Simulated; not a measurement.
# Simulated STM of Pd(111)-(2x2)-Bi, hcp site, part 2 of 2

What would an STM show on Pd(111)-(2x2)-Bi, hcp site at several biases?

Plane-wave DFT, PBE, built-in PAW (the session's first sound run).

So far, work function, upper face (eV): step 2 (relaxation) 3.83.

## Step 3: Images and spectra (continued)

Band density in the ca plane at fractional y = 0.332, with atoms of Pd and Bi within 0.2 Å of it.

Ten steps, logarithmic in the rise over the least value, from '0' (0.0 Å⁻³) to '9' (1.5 Å⁻³), each cell a mean:
```
43212333223688742233321110000000000000000000
22101121125899852112111100000000000000000000
11100111125899862111111000000000000000000000
32211232224799852122221100000000000000000000
54312455322566531244432111000000000000000000
65423566521233211355532211110000000000000000
65423566521233211355532222211000000000000000
54312444323566531234322222221100000000000000
32211222124899852122212111122100000000000000
11100111125899852111111122122100000000000000
22101221124899852111111111122100000000000000
43212343323677741223222111222100000000000000
55323565422344421345422222221000000000000000
65423566521122211455532221110000000000000000
65323555422344421345432111100000000000000000
```
Columns run along c (16.0 Å, from fractional 0.32 to 0.93 of the cell), rows up along a (5.5 Å). Atoms in or near the plane, at fractional coordinates: Pd at (0.50, 0.33), Pd at (0.50, 0.83), Bi at (0.67, 0.33).

By hand: a state at energy E under a flat barrier decays with κ = 0.512 √(barrier in eV) Å⁻¹. For the window at +0.05 V the mean barrier is 3.84 − (+0.03) = 3.81 eV, so κ = 1.00 Å⁻¹ for states at the zone centre; the fit gives 1.12 Å⁻¹. It is larger, as for states with momentum along the surface, which decay faster.

Over the biases and setpoints the corrugation runs from 0.36 to 1.2 Å.

## Step 4: A changed input

A run with a changed input: it repeats the earlier run that gave the images with kpoints.mp_grid.grid from [12, 12, 1] to [3, 3, 1]; its output block differs too.

The input, input.yaml:

```yaml
crystal:
  lattice:
    - [5.5012907576, 0.0, 0.0]
    - [2.7506453788, 4.7642575497, 0.0]
    - [0.0, 0.0, 26.1962055208]
  atoms:
    - { symbol: Pd, position: [0.0, 0.0, 0.3244744737] }
    - { symbol: Pd, position: [0.0, 0.5, 0.3244744737] }
    - { symbol: Pd, position: [0.5, 0.0, 0.3244744737] }
    - { symbol: Pd, position: [0.5, 0.5, 0.3244744737] }
    - { symbol: Pd, position: [0.1666666667, 0.1666666667, 0.4102079799] }
    - { symbol: Pd, position: [0.1666666667, 0.6666666667, 0.4102079799] }
    - { symbol: Pd, position: [0.6666666667, 0.1666666667, 0.4102079799] }
    - { symbol: Pd, position: [0.6666666667, 0.6666666667, 0.4102079799] }
    - { symbol: Pd, position: [0.3333333333, 0.3333333333, 0.4979779608] }
    - { symbol: Pd, position: [0.3324026643, 0.8337986679, 0.4985030434] }
    - { symbol: Pd, position: [0.8337986679, 0.3324026643, 0.4985030434] }
    - { symbol: Pd, position: [0.8337986679, 0.8337986679, 0.4985030434] }
    - { symbol: Pd, position: [0.0, 0.0, 0.5880391094] }
    - { symbol: Pd, position: [-0.0070039067, 0.5035019534, 0.5869914906] }
    - { symbol: Pd, position: [0.5035019534, -0.0070039067, 0.5869914906] }
    - { symbol: Pd, position: [0.5035019534, 0.5035019534, 0.5869914906] }
    - { symbol: Bi, position: [0.3333333333, 0.3333333333, 0.666483631] }
kpoints:
  mp_grid: { grid: [3, 3, 1] }
hamiltonian:
  xc: pbe
scf:
  occupations: { method: fermi_dirac, width: 0.05 }
  convergence: { dr2_threshold: 1.0e-09 }
  n_extra_bands: 33
efield:
  axis: 3
  dipole_correction: true
  ramp_position: 0.97
  ramp_width: 0.06
output:
  band_densities: [{ e_range: [-0.4, 0] }, { e_range: [0, 0.4] }]
  write_potential: true
  write_density: true
  volumetric_format: npy
```

Run with:

```bash
> dft run input.yaml --threads 4 --pin off --max-ram 12288MiB --backend cpu --events-out ev --progress --plain --runs-dir out
```

Wall time 13 s (4 threads of AMD EPYC 9R14 (Zen 4), shared host); peak memory 1.9 GiB.

| quantity | this run | earlier run | difference |
| --- | --- | --- | --- |
| work function, upper face (eV) | 4.004 | 3.838 | 0.17 |
| work function, lower face (eV) | 5.300 | 5.253 | 0.047 |
| dipole along the normal (e·Å) | 0.1879 | 0.2050 | -0.017 |
| decay constant at -0.4 V (Å⁻¹) | 1.085 | 1.109 | -0.024 |
| corrugation at -0.4 V, setpoint from 3 Å (Å) | 1.966 | 1.198 | 0.77 |
| decay constant at +0.4 V (Å⁻¹) | 1.185 | 1.006 | 0.18 |

What moves beyond 0.01 in its unit (for the dipole 0.5 % and 5e-5 e·Å, for corrugations under 0.1 Å a tenth of their size): corrugation at -0.4 V, setpoint from 3 Å (+0.768 Å), decay constant at +0.4 V (+0.179 Å⁻¹), dipole along the normal (-0.0171 e·Å), work function, upper face (+0.166 eV) and work function, lower face (+0.0473 eV), among others.

The change shows in the results, which are not taken further.

## Step 5: A changed input

Another changed input: it repeats the earlier run that gave the images with total_charge to -1 and crystal.symmetry to detect: false; its output block differs too.

input.yaml: that of step 4 with these lines changed.

```diff
@@ -23,4 +23,5 @@
     - { symbol: Bi, position: [0.3333333333, 0.3333333333, 0.666483631] }
+  symmetry: { detect: false }
 kpoints:
-  mp_grid: { grid: [3, 3, 1] }
+  mp_grid: { grid: [12, 12, 1] }
 hamiltonian:
@@ -41 +42,2 @@
   volumetric_format: npy
+total_charge: -1
```

The job ended after 0.04 s (4 threads; peak memory 0.04 GiB).

The program refused the input before any cycle.

The program's message: “Error: efield: with total_charge ≠ 0 without external_charges — the saw-weighted dipole of a charged cell depends on the ramp position (the isolated-slab reference a dipole correction restores does no …”

## Step 6: Results

| Item | Value |
| --- | --- |
| work function | 3.84 eV |
| filled states, sample bias -0.05 V, setpoint the mean density at 3 Å | corrugation 0.85 Å, highest over Bi |
| filled states, sample bias -0.05 V, setpoint the mean density at 4.5 Å | corrugation 0.49 Å, highest over Bi |
| filled states, sample bias -0.4 V, setpoint the mean density at 3 Å | corrugation 1.2 Å, highest over Bi |
| filled states, sample bias -0.4 V, setpoint the mean density at 4.5 Å | corrugation 0.62 Å, highest over Bi |
| filled states, sample bias -1.2 V, setpoint the mean density at 3 Å | corrugation 1.1 Å, highest over Bi |
| filled states, sample bias -1.2 V, setpoint the mean density at 4.5 Å | corrugation 0.58 Å, highest over Bi |
| empty states, sample bias +0.05 V, setpoint the mean density at 3 Å | corrugation 0.94 Å, highest over Bi |
| empty states, sample bias +0.05 V, setpoint the mean density at 4.5 Å | corrugation 0.54 Å, highest over Bi |
| empty states, sample bias +0.4 V, setpoint the mean density at 3 Å | corrugation 0.84 Å, highest over Bi |
| empty states, sample bias +0.4 V, setpoint the mean density at 4.5 Å | corrugation 0.36 Å, highest over Bi |
| empty states, sample bias +1.2 V, setpoint the mean density at 3 Å | corrugation 1.0 Å, highest over Bi |
| empty states, sample bias +1.2 V, setpoint the mean density at 4.5 Å | corrugation 0.44 Å, highest over Bi |

The bright spots lie over Bi in the filled states and over Bi in the empty states, with corrugations from 0.36 to 1.2 Å. Between 3 and 5 Å the density falls as exp(−2κz) with κ from 0.98 to 1.16 Å⁻¹, so the current drops by a factor of 7.0 to 10 per ångström. Windows of 0.1 eV or less hold few states of the mesh, so their images are sensitive to sampling. The Tersoff-Hamann model takes an s-wave tip and leaves out forces between tip and sample. The in-plane cell was held at the value typed in, not relaxed. Spin-orbit coupling is left out, which matters for the bands of elements this heavy.

[Logs are printed without paths, hosts, clocks, repeated set-up lines and the standing remarks that a program may print on its own settings, such as how far it seeks lower states.]

[Hosts, paths, dates, database ids (printed as entryN), source tags and the programs' standing remarks are cut or masked in the printed files.]
